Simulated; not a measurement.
# 1 ML Cr on Re(0001), fcc site, 1 substrate layers: parallel and opposed starts

A self-consistent run ends on one state, which hangs on the start. Several orders of 1 ML Cr on Re(0001), fcc site, 1 substrate layers are therefore started and their energies compared.

Program: an electronic-structure code. Level of theory: PBE; plane-wave spin-polarised DFT, collinear, PAW, relaxation of atoms; PAW set soft_1. Results are calculated unless marked as measured.

## Step 1: Starting point

The cell holds 2 atoms: 1 Re and 1 Cr. Cell: a = 2.761 Å, b = 2.761 Å, c = 16.130 Å, α = 90.0°, β = 90.0°, γ = 120.0°. pseudomorphic film on a typed substrate lattice, hard-sphere layer spacings, unrelaxed, 14 A of vacuum. Vacuum lies along c.

## Step 2: Coarse relaxation

The free atoms are relaxed at fixed cell.

The input, input.yaml:

```yaml
crystal:
  lattice:
    - [2.7608, 0.0, 0.0]
    - [-1.3804, 2.390923, 0.0]
    - [0.0, 0.0, 16.130037]
  atoms:
    - { symbol: Re, position: [0.0, 0.0, 0.433973] }
    - { symbol: Cr, position: [0.666667, 0.333333, 0.566027], spin: 2.5 }
magnetization:
  spin_polarized: true
kpoints:
  mp_grid: { grid: [10, 10, 1] }
hamiltonian:
  xc: pbe
  pseudopotentials: { kind: paw, paw: { folder: soft_1 } }
scf:
  occupations: { method: fermi_dirac, width: 0.15 }
  lower_state_search: "off"
relax:
  adjacent_minimum: "off"
  f_tol: 0.05
  max_steps: 40
```

Command:

```console
dft run input.yaml --threads 4 --pin off --max-ram 8192MiB --backend cpu --events-out ev --progress --plain --runs-dir out
```

Numbers of over 12 decimals in the logs are rounded to 6 here.

Output:

```text
Warning: the atoms were moved onto the symmetric positions of the space group found under crystal.symmetry.tolerance 1.0e-5 (fractional; no operation is sought that the atoms, as they stand in a round, miss by more than twice it, and no atom is moved by as much as it), and the run uses the moved positions. Before a round's move an operation carried an atom to 1.38e-6 Å from where it should land, the largest such dist [...]
band count auto-derived: 21 (N_el = 29.0; filled up to band 15; 20 by the electrons, moments and atoms)
Engine: dft, aarch64-unknown-linux-gnu
Pseudopotentials: kind: paw
Pseudopotential: Re, paw, valence charge 15, recommended cutoff 420 eV (normal), soft_1/Re.paw
Pseudopotential: Cr, paw, valence charge 14, recommended cutoff 420 eV (normal), soft_1/Cr.paw
Functional definition: PBE
  parameter kappa = 0.804
  parameter beta = 0.066725
  exchange = pbe_x(kappa = kappa, mu = beta*pi^2/3)
  correlation = pbe_c(beta = beta)
Crystal: 2 atoms, lattice volume = 106.472 Å³
Basis set: ecut = 420 eV, 2087 PW (Γ), exchange–correlation on 40×40×216 points (8 copies of the dense FFT grid, shifted against one another)
Bands: 21, of which v1, the nominal top of the filled ones, is band 15 counted from 1 (14 counted from 0)
Symmetry: 6 space group operations
Space group: P3m1 (ITA 156), of the structure as read, at distance tolerance 4.7e-5 Å
Magnetic group: BNS 156.49 (UNI 1279), of the structure as read, at distance tolerance 4.7e-5 Å
k-points: 14 of 100 (time reversal used)
Non-local potential: Re, projectors of the file, l = 0: 3, l = 1: 2, l = 2: 2, l = 3: 1
Non-local potential: Cr, projectors of the file, l = 0: 3, l = 1: 2, l = 2: 3, l = 3: 1
PAW form: soft (Blöchl's): semilocal exchange-correlation on the pseudo side does not see the compensation charge
PAW one-centre angular grid: Re, 590 points (default); XC on 64 Gauss nodes
PAW one-centre angular grid: Cr, 590 points (default); XC on 64 Gauss nodes
Initial density: superposition of atomic densities (neutral atoms: chi_scale 0, normalization atom)
Starting moments: Σ|m| = 2.5 μB on 1 of 2 sites
Initial wavefunctions: pseudopotential atomic-orbital guess
Functional: x = pbe(κ = 0.804, μ = 0.219515), c = pbe(β = 0.066725)
SCF iter   1: F=—  HF=-14248.049632 eV  |F-HF|=—  |Δ(HF+E_count)|=         —  Δρ=1.16e-1 (↑1.16e-1 ↓4.01e-2)  dr2=6.98e1  dr2_m=1.97e0  M=1.528 μB ∫|m|=1.784 μB  β_m=0.30  ethr=3.10e-3  ⟨swp⟩=7.2  Hψ=3119  notcnv=0
preconditioner: auto → LDOS  [metal: Δε(μ)=0.097 eV  Ē_g=6.013 eV  σ=0.150 eV  W_gap=0.16  n_scr=10 (ndim 8)  ℏωp=13.0 eV  f_vac=0.604  D(μ)=2.41/eV (n_scr^D=10)]
spin=Collinear: LDOS preconditioning applied to the charge; magnetization (m = ρ↑ − ρ↓) channel mixes plain (no charge-response kernel on spin).
SCF iter   2: F=—  HF=-14245.012348 eV  |F-HF|=—  |Δ(HF+E_count)|=    3.04e0  Δρ=4.57e-2 (↑4.57e-2 ↓2.33e-2)  dr2=2.04e1  dr2_m=2.99e-1  M=1.868 μB ∫|m|=2.181 μB  β_m=0.30  ethr=3.10e-3  ⟨swp⟩=2.8  Hψ=1470  notcnv=0
SCF iter   3: F=—  HF=-14244.315837 eV  |F-HF|=—  |Δ(HF+E_count)|=   6.97e-1  Δρ=1.40e-2 (↑1.24e-2 ↓1.40e-2)  dr2=4.80e-1  dr2_m=1.66e-2  M=2.112 μB ∫|m|=2.435 μB  β_m=1.00  ethr=3.10e-3  ⟨swp⟩=3.0  Hψ=1272  notcnv=0
SCF iter   4: F=—  HF=-14244.389199 eV  |F-HF|=—  |Δ(HF+E_count)|=   7.34e-2  Δρ=1.59e-2 (↑1.59e-2 ↓7.01e-3)  dr2=1.24e0  dr2_m=2.64e-2  M=1.996 μB ∫|m|=2.378 μB  β_m=0.30  ethr=1.65e-3  ⟨swp⟩=2.5  Hψ=1303  notcnv=0
SCF iter   5: F=—  HF=-14244.345809 eV  |F-HF|=—  |Δ(HF+E_count)|=   4.34e-2  Δρ=4.70e-3 (↑4.70e-3 ↓4.24e-3)  dr2=2.22e-1  dr2_m=1.02e-3  M=2.064 μB ∫|m|=2.432 μB  β_m=1.00  ethr=1.65e-3  ⟨swp⟩=2.2  Hψ=916  notcnv=0
SCF iter   6: F=—  HF=-14244.353618 eV  |F-HF|=—  |Δ(HF+E_count)|=   7.81e-3  Δρ=8.59e-4 (↑8.40e-4 ↓8.59e-4)  dr2=3.67e-3  dr2_m=1.46e-4  M=2.050 μB ∫|m|=2.445 μB  β_m=1.00  ethr=7.67e-4  ⟨swp⟩=2.0  Hψ=826  notcnv=0
SCF iter   7: F=—  HF=-14244.354190 eV  |F-HF|=—  |Δ(HF+E_count)|=   5.72e-4  Δρ=1.23e-3 (↑1.23e-3 ↓8.30e-4)  dr2=1.13e-2  dr2_m=5.94e-5  M=2.054 μB ∫|m|=2.456 μB  β_m=1.00  ethr=1.26e-5  ⟨swp⟩=2.0  Hψ=825  notcnv=0
SCF iter   8: F=—  HF=-14244.354001 eV  |F-HF|=—  |Δ(HF+E_count)|=   1.89e-4  Δρ=6.21e-4 (↑6.21e-4 ↓2.16e-4)  dr2=1.09e-3  dr2_m=7.98e-5  M=2.045 μB ∫|m|=2.453 μB  β_m=0.30  ethr=1.26e-5  ⟨swp⟩=2.0  Hψ=703  notcnv=0
SCF iter   9: F=—  HF=-14244.354033 eV  |F-HF|=—  |Δ(HF+E_count)|=   3.25e-5  Δρ=4.23e-4 (↑4.23e-4 ↓1.65e-4)  dr2=4.08e-4  dr2_m=6.03e-5  M=2.043 μB ∫|m|=2.452 μB  β_m=0.30  ethr=3.75e-6  ⟨swp⟩=1.2  Hψ=598  notcnv=0
Mixer restart at iter 9: flushing history
spin-set hold released at iteration 9 (site moments contracting): the magnetisation degrees of freedom join the quasi-Newton model from the next iteration; the mixer history was flushed
SCF iter  10: F=—  HF=-14244.354067 eV  |F-HF|=—  |Δ(HF+E_count)|=   3.37e-5  Δρ=3.25e-4 (↑3.25e-4 ↓1.73e-4)  dr2=1.42e-4  dr2_m=5.34e-5  M=2.041 μB ∫|m|=2.450 μB  β_m=0.65  ethr=1.41e-6  ⟨swp⟩=1.4  Hψ=604  notcnv=0
SCF iter  11: F=—  HF=-14244.354155 eV  |F-HF|=—  |Δ(HF+E_count)|=   8.79e-5  Δρ=3.01e-4 (↑3.01e-4 ↓1.86e-4)  dr2=1.73e-5  dr2_m=5.67e-5  M=2.032 μB ∫|m|=2.441 μB  β_m=0.82  ethr=2.16e-7  ⟨swp⟩=2.7  Hψ=2176  notcnv=0
SCF iter  12: F=—  HF=-14244.354175 eV  |F-HF|=—  |Δ(HF+E_count)|=   1.99e-5  Δρ=1.82e-4 (↑1.35e-4 ↓1.82e-4)  dr2=5.57e-6  dr2_m=2.43e-5  M=2.028 μB ∫|m|=2.436 μB  β_m=0.80  ethr=5.96e-8  ⟨swp⟩=4.0  Hψ=1666  notcnv=0
SCF iter  13: F=—  HF=-14244.354203 eV  |F-HF|=—  |Δ(HF+E_count)|=   2.88e-5  Δρ=1.32e-4 (↑1.32e-4 ↓6.36e-5)  dr2=6.54e-6  dr2_m=8.87e-6  M=2.018 μB ∫|m|=2.422 μB  β_m=0.96  ethr=1.92e-8  ⟨swp⟩=4.0  Hψ=1637  notcnv=0
SCF iter  14: F=-14244.354208 eV  HF=-14244.354211 eV  |F-HF|=2.54e-6  |Δ(HF+E_count)|=   7.19e-6  Δρ=3.08e-5 (↑2.21e-5 ↓3.08e-5)  dr2=3.50e-6  dr2_m=3.64e-7  M=2.012 μB ∫|m|=2.412 μB  ethr=1.92e-8  ⟨swp⟩=4.0  Hψ=1709  notcnv=0
SCF 1 converged in 14 iterations: F = -14244.354208 eV  dr2 = 3.50e-6
[...]
relax step   1: F+E_penalty+E_count = -14244.35420815 eV  Δ(F+E_penalty+E_count) = +0.000e0 eV  max|allowed force component| = 9.553e-1 eV/Å  Δτ_max = 0.0000 Å  (14 SCF iters, dr2 threshold 6.25e-5 eV, accepted)
[...]
relax step   2: F+E_penalty+E_count = -14244.46398086 eV  Δ(F+E_penalty+E_count) = -1.098e-1 eV  max|allowed force component| = 3.022e-1 eV/Å  Δτ_max = 0.0866 Å  (9 SCF iters, dr2 threshold 5.70e-5 eV, accepted)
[...]
relax step   4: F+E_penalty+E_count = -14244.47273755 eV  Δ(F+E_penalty+E_count) = -1.583e-6 eV  max|allowed force component| = 3.066e-2 eV/Å  Δτ_max = 0.0000 Å  (5 SCF iters, accepted)
SCF converged after 5 iterations
Magnetization: 1.4315 μB (15.2158 up, 13.7842 down)
Absolute magnetization: 1.6674 μB (∫|ρ↑−ρ↓|, with the PAW one-centre terms)
Spin contamination: 0.0827 ħ² per cell (⟨S²⟩ above its minimum at these occupations)
Per-site moments (μB) at R_I (Å): [(-0.090904, 1.021806), (1.237434, 1.021806)]
Free energy (F): -14244.472738 eV
Harris-Foulkes:  -14244.472738 eV  (|F-HF|=4.66e-9)
Internal energy: -14244.222537 eV  (E = F + TS)
E sigma→0 (E₀):  -14244.347638 eV
Entropy (-TS):   -0.250200 eV (-125.100 meV/atom)
Fermi energy:    2.139787 eV
--- Per-component energies (eV) ---
  E_band       = -775.858573
  E_kinetic    = 821.993290
  E_local      = -20791.111423  (includes V_loc(G=0)·N_el)
  E_nonlocal   = 126.696550
  E_hartree    = 9962.222408
  E_xc         = -468.995016
  E_vxc        = -432.917091  (∫ρ·V_xc dr)
  E_paw        = -9925.479937  (= ΣΔE_a)
  E_vpaw       = -424.963178  (= ΣTr[D̂ρ^β])
  E_aug_tail   = 0.000944  (compensation charges beyond the density's cutoff)
  E_ewald      = 6030.450646
  E_smearing   = -0.250200  (= −TS)
  E_closure    = -0.000000  (closes the sum)
  Σ components = -14244.472738   (vs F -14244.472738, Δ=0.00e0)
--- Forces (eV/Å), atoms counted from 1 ---
  atom   1  Re     0.00000000     0.00000000    -0.03063860
  atom   2  Cr     0.00000000    -0.00000000     0.03068082
  max |Σ_I F_I| component: 4.22e-5 eV/Å
--- Relaxed structure (4 steps of the walk, 4 accepted, 0 SCFs on fresh bases) ---
  F+E_penalty+E_count = -14244.47273755 eV   max|allowed force component| = 3.066e-2 eV/Å
  atoms:
    - { symbol: Re, position: [-1.3073475416975528e-17, -1.8503699430566205e-17, 0.441223] }
    - { symbol: Cr, position: [0.666667, 0.333333, 0.558777] }
```

Elapsed: 6.9 s, on 4 threads of Arm Neoverse V1, shared host; peak memory 0.42 GiB; 25 s of CPU time.

The steps of the relaxation:

```
step  energy less that of the first step (eV)  largest force component (eV/Å)
   1                                   0.0000                          0.9553
   2                                  -0.1098                          0.3022
   3                                  -0.1185                          0.0299
   4                                  -0.1185                          0.0307
```

The run keeps the 6 symmetry operations that it works with, so distortions that break them were not tested.

The atoms that moved most (Å):

```
atom     dx     dy      dz  length
 Re1  0.000  0.000   0.117   0.117
 Cr2  0.000  0.000  -0.117   0.117
```

The relaxed structure:

```xyz
2
Lattice="2.7608 0.0000 0.0000 -1.3804 2.3909 0.0000 0.0000 0.0000 16.1300" Properties=species:S:1:pos:R:3
Re    0.0000    0.0000    7.1169
Cr    1.3804    0.7970    9.0131
```

The relaxation ends 59 meV an atom lower, with a largest force component of 0.031 eV/Å.

## Step 3: Relaxing the structure

Starting from the last geometry, the atoms are relaxed further.

input.yaml, the sections that differ from step 2:

```yaml
crystal:
  lattice:
    - [2.76080004, 0.0, 0.0]
    - [-1.38040002, 2.39092297, 0.0]
    - [0.0, 0.0, 16.130037]
  atoms:
    - { symbol: Re, position: [0.0, 0.0, 0.44122303] }
    - { symbol: Cr, position: [0.66666667, 0.33333333, 0.55877697], spin: 2.5 }
kpoints:
  mp_grid: { grid: [14, 14, 1] }
relax:
  adjacent_minimum: "off"
  f_tol: 0.01
  max_steps: 60
# magnetization, hamiltonian, scf: as in step 2
```

Output:

```text
[...]
Crystal: 2 atoms, lattice volume = 106.472 Å³
Basis set: ecut = 420 eV, 2087 PW (Γ), exchange–correlation on 40×40×216 points (8 copies of the dense FFT grid, shifted against one another)
Bands: 21, of which v1, the nominal top of the filled ones, is band 15 counted from 1 (14 counted from 0)
[... 1 set-up line left out ...]
[...]
k-points: 24 of 196 (time reversal used)
[...]
Starting moments: Σ|m| = 2.5 μB on 1 of 2 sites
[...]
SCF iter   1: F=—  HF=-14248.222006 eV  |F-HF|=—  |Δ(HF+E_count)|=         —  Δρ=1.08e-1 (↑1.08e-1 ↓3.96e-2)  dr2=5.54e1  dr2_m=1.78e0  M=1.596 μB ∫|m|=1.881 μB  β_m=0.30  ethr=3.10e-3  ⟨swp⟩=7.5  Hψ=5584  notcnv=0
[...]
SCF iter  15: F=-14244.471080 eV  HF=-14244.471081 eV  |F-HF|=1.50e-6  |Δ(HF+E_count)|=   5.10e-6  Δρ=1.87e-5 (↑1.56e-5 ↓1.87e-5)  dr2=1.79e-6  dr2_m=6.10e-8  M=1.437 μB ∫|m|=1.677 μB  ethr=8.62e-9  ⟨swp⟩=5.5  Hψ=3533  notcnv=0
SCF 1 converged in 15 iterations: F = -14244.471080 eV  dr2 = 1.79e-6
[...]
relax step   1: F+E_penalty+E_count = -14244.47107971 eV  Δ(F+E_penalty+E_count) = +0.000e0 eV  max|allowed force component| = 3.539e-3 eV/Å  Δτ_max = 0.0000 Å  (15 SCF iters, dr2 threshold 2.50e-6 eV, accepted)
[...]
SCF 2 converged in 4 iterations: F = -14244.471081 eV  dr2 = 4.27e-8
relax step   2: F+E_penalty+E_count = -14244.47108134 eV  Δ(F+E_penalty+E_count) = -1.628e-6 eV  max|allowed force component| = 3.269e-3 eV/Å  Δτ_max = 0.0000 Å  (4 SCF iters, accepted)
SCF converged after 4 iterations
Magnetization: 1.4372 μB (15.2186 up, 13.7814 down)
Absolute magnetization: 1.6784 μB (∫|ρ↑−ρ↓|, with the PAW one-centre terms)
[...]
Per-site moments (μB) at R_I (Å): [(-0.092934, 1.021806), (1.248857, 1.021806)]
Free energy (F): -14244.471081 eV
[...]
Internal energy: -14244.218655 eV  (E = F + TS)
E sigma→0 (E₀):  -14244.344868 eV
Entropy (-TS):   -0.252426 eV (-126.213 meV/atom)
Fermi energy:    2.136528 eV
[...]
--- Forces (eV/Å), atoms counted from 1 ---
  atom   1  Re     0.00000000    -0.00000000    -0.00319270
  atom   2  Cr    -0.00000000     0.00000000     0.00334579
  max |Σ_I F_I| component: 1.53e-4 eV/Å
--- Relaxed structure (2 steps of the walk, 2 accepted, 0 SCFs on fresh bases) ---
  F+E_penalty+E_count = -14244.47108134 eV   max|allowed force component| = 3.269e-3 eV/Å
  atoms:
[...]
- { symbol: Cr, position: [0.666667, 0.333333, 0.55877697] }
```

Run time: 5.5 s. Hardware: 4 threads; peak memory 0.46 GiB.

No atom moved by 0.005 Å in the relaxation.

## Step 4: Start 1: ferro +

The density is converged from the given moments; the state reached depends on that start.

All moments start parallel, the simplest order.

Changes to input.yaml since step 3:

```diff
@@ -18,5 +18,6 @@
   lower_state_search: "off"
-relax:
-  adjacent_minimum: "off"
-  f_tol: 0.01
-  max_steps: 60
+checkpoint:
+  write: ground.run
+  compress: false
+  write_wavefunctions: false
+  write_every: 100000
```

Output:

```text
[...]
Crystal: 2 atoms, lattice volume = 106.472 Å³
Basis set: ecut = 420 eV, 2087 PW (Γ)
Bands: 21, of which v1, the nominal top of the filled ones, is band 15 counted from 1 (14 counted from 0)
[... 1 set-up line left out ...]
[...]
k-points: 24 of 196 (time reversal used)
[...]
Starting moments: Σ|m| = 2.5 μB on 1 of 2 sites
[...]
SCF iter   1: F=—  HF=-14248.222011 eV  |F-HF|=—  |Δ(HF+E_count)|=         —  Δρ=1.08e-1 (↑1.08e-1 ↓3.96e-2)  dr2=5.54e1  dr2_m=1.78e0  M=1.596 μB ∫|m|=1.881 μB  β_m=0.30  ethr=3.10e-3  ⟨swp⟩=7.5  Hψ=5582  notcnv=0
[...]
SCF iter  17: F=-14244.471081 eV  HF=-14244.471081 eV  |F-HF|=1.35e-8  |Δ(HF+E_count)|=   1.30e-8  Δρ=2.49e-6 (↑2.49e-6 ↓1.69e-6)  dr2=2.19e-8  dr2_m=1.22e-9  M=1.437 μB ∫|m|=1.677 μB  ethr=3.45e-10  ⟨swp⟩=2.7  Hψ=2038  notcnv=0
SCF 1 converged in 17 iterations: F = -14244.471081 eV  dr2 = 2.19e-8
[...]
SCF converged after 17 iterations
Magnetization: 1.4372 μB (15.2186 up, 13.7814 down)
Absolute magnetization: 1.6784 μB (∫|ρ↑−ρ↓|, with the PAW one-centre terms)
[...]
Per-site moments (μB) at R_I (Å): [(-0.092924, 1.021806), (1.248869, 1.021806)]
Free energy (F): -14244.471081 eV
[...]
Internal energy: -14244.218657 eV  (E = F + TS)
E sigma→0 (E₀):  -14244.344869 eV
Entropy (-TS):   -0.252424 eV (-126.212 meV/atom)
Fermi energy:    2.136502 eV
[...]
```

Run time: 4.3 s. Hardware: 4 threads; peak memory 0.44 GiB.

Site moment by atom:

```
atom  site moment (μB)
 Re1             -0.09
 Cr2              1.25
```

The run ends ferromagnetic, with moments up to 1.25 μB.

## Step 5: Run 2 (antiferro q=(0,1/2,0) +−)

Wavevectors q are in fractions of the reciprocal vectors of the first cell as typed.

Now an order with opposed moments, at the same cutoff and smearing.

This order needs a doubled cell of 4 atoms.

input.yaml, the sections that differ from step 4:

```yaml
crystal:
  lattice:
    - [2.76080004, 0.0, 0.0]
    - [-2.76080004, 4.78184594, 0.0]
    - [0.0, 0.0, 16.130037]
  atoms:
    - { symbol: Re, position: [0.0, 0.0, 0.44122303] }
    - { symbol: Re, position: [0.0, 0.5, 0.44122303] }
    - { symbol: Cr, position: [0.66666667, 0.166666665, 0.55877697], spin: 2.5 }
    - { symbol: Cr, position: [0.66666667, 0.666666665, 0.55877697], spin: -2.5 }
kpoints:
  mp_grid: { grid: [14, 7, 1] }
# magnetization, hamiltonian, scf, checkpoint: as in step 4
```

Output:

```text
[...]
Crystal: 4 atoms, lattice volume = 212.944 Å³
Basis set: ecut = 420 eV, 4167 PW (Γ)
Bands: 39, of which v1, the nominal top of the filled ones, is band 29 counted from 1 (28 counted from 0)
Symmetry: 2 space group operations
[...]
k-points: 32 of 98 (time reversal used)
[...]
Starting moments: Σ|m| = 5 μB on 2 of 4 sites
Starting magnetic order: antiferromagnet; a translation exchanges its spin sublattices: spin-degenerate at every k-point
[...]
SCF iter   1: F=—  HF=-28496.143908 eV  |F-HF|=—  |Δ(HF+E_count)|=         —  Δρ=8.30e-2 (↑8.30e-2 ↓8.30e-2)  dr2=1.10e2  dr2_m=4.27e0  M=0.000 μB ∫|m|=2.838 μB  β_m=0.30  ethr=3.10e-3  ⟨swp⟩=8.8  Hψ=6234  notcnv=0
[...]
SCF iter  23: F=—  HF=-28488.966054 eV  |F-HF|=—  |Δ(HF+E_count)|=   3.44e-5  Δρ=4.03e-4 (↑4.03e-4 ↓4.03e-4)  dr2=2.24e-4  dr2_m=2.56e-4  M=0.000 μB ∫|m|=3.876 μB  β_m=0.30  ethr=3.88e-9  ⟨swp⟩=2.3  Hψ=2112  notcnv=0
[...]
spin-set hold released at iteration 23 (site moments' squared step at or under half its running peak, from the soft ceiling on): the magnetisation degrees of freedom join the quasi-Newton model from the next iteration; the mixer history was flushed
SCF iter  24: F=—  HF=-28488.966054 eV  |F-HF|=—  |Δ(HF+E_count)|=   1.05e-7  Δρ=3.12e-4 (↑3.12e-4 ↓3.12e-4)  dr2=4.72e-5  dr2_m=1.76e-4  M=0.000 μB ∫|m|=3.872 μB  β_m=0.65  ethr=3.88e-9  ⟨swp⟩=3.0  Hψ=2642  notcnv=0
[...]
SCF iter  30: F=-28488.966243 eV  HF=-28488.966243 eV  |F-HF|=6.77e-9  |Δ(HF+E_count)|=   8.66e-7  Δρ=1.52e-6 (↑1.52e-6 ↓1.52e-6)  dr2=1.71e-8  dr2_m=2.54e-9  M=0.000 μB ∫|m|=3.794 μB  ethr=1.72e-10  ⟨swp⟩=1.1  Hψ=3261  notcnv=0
SCF 1 converged in 30 iterations: F = -28488.966243 eV  dr2 = 1.71e-8
[...]
SCF converged after 30 iterations
Magnetization: 0.0000 μB (29.0000 up, 29.0000 down)
Absolute magnetization: 3.8039 μB (∫|ρ↑−ρ↓|, with the PAW one-centre terms)
[...]
Per-site moments (μB) at R_I (Å): [(-0.030238, 1.021806), (0.030238, 1.021806), (1.527083, 1.021806), (-1.527083, 1.021806)]
Free energy (F): -28488.966243 eV
[...]
Internal energy: -28488.449788 eV  (E = F + TS)
E sigma→0 (E₀):  -28488.708016 eV
Entropy (-TS):   -0.516455 eV (-129.114 meV/atom)
Fermi energy:    2.103329 eV
[...]
```

The job ended after 16 s (4 threads; peak memory 0.67 GiB; 62 s of CPU time).

Site moment by atom:

```
atom  site moment (μB)
 Re1             -0.03
 Re2              0.03
 Cr3              1.53
 Cr4             -1.53
```

The run ends antiferromagnetic, with moments up to 1.53 μB, 6.02 meV an atom below the first run in free energy.

## Step 6: Ranking

Lowest of the starts tried; no proof of the ground state. Ranking, by row:

```
             typed order        final state  order kept  energy over the lowest (meV an atom)  energy (meV a magnetic atom)  largest moment (μB)  net moment (μB a cell)  atoms
antiferro q=(0,1/2,0) +-  antiferromagnetic         yes                                     0                             0                1.527                       0      4
                 ferro +      ferromagnetic         yes                                  6.02                         12.04                1.249                   1.437      2
```

## Step 7: Results

| Item | Value |
| --- | --- |
| lowest state found | antiferromagnetic (typed antiferro q=(0,1/2,0) +−) |
| largest site moment in that state | 1.53 μB |
| net moment a cell in that state | 0 μB |
| next state | ferromagnetic, 12.0 meV a magnetic atom higher |

What this shows: Of the runs that finished, the antiferromagnetic state from the start «antiferro q=(0,1/2,0) +−» lies lowest, with moments up to 1.53 μB, 12 meV a magnetic atom below the next, a ferromagnetic state. A coupling run on the lowest state with moments reads a negative rotation (-20 meV a cell at q = (0.05, 0.00, 0.00) of its cell, a point of a coarse mesh), so another order, collinear or not, may lie lower; for orders in the ranking the self-consistent energies outweigh this reading. These are free energies at a smearing of 0.15 eV.

What this leaves open: Only free energies at a smearing of 0.15 eV are compared; with states at the Fermi level the differences shift at zero width. Only the starts of this study were tried, which is no proof of the ground state: further patterns and wavevectors are not in the ranking. The program's own search for lower states was off in the run that this rests on.

[Logs and program files are shortened in this print: banners, set-up blocks, solver, clock and traceback lines can be left out without a mark of their own.]

[Logs are printed without paths, hosts, clocks, repeated set-up lines and the standing remarks that a program may print on its own settings, such as how far it seeks lower states.]

[Hosts, paths, dates, database ids (printed as entryN), source tags and the programs' standing remarks are cut or masked in the printed files.]

[Where a cell is said to come from a database of computed structures, the database is the Materials Project.]
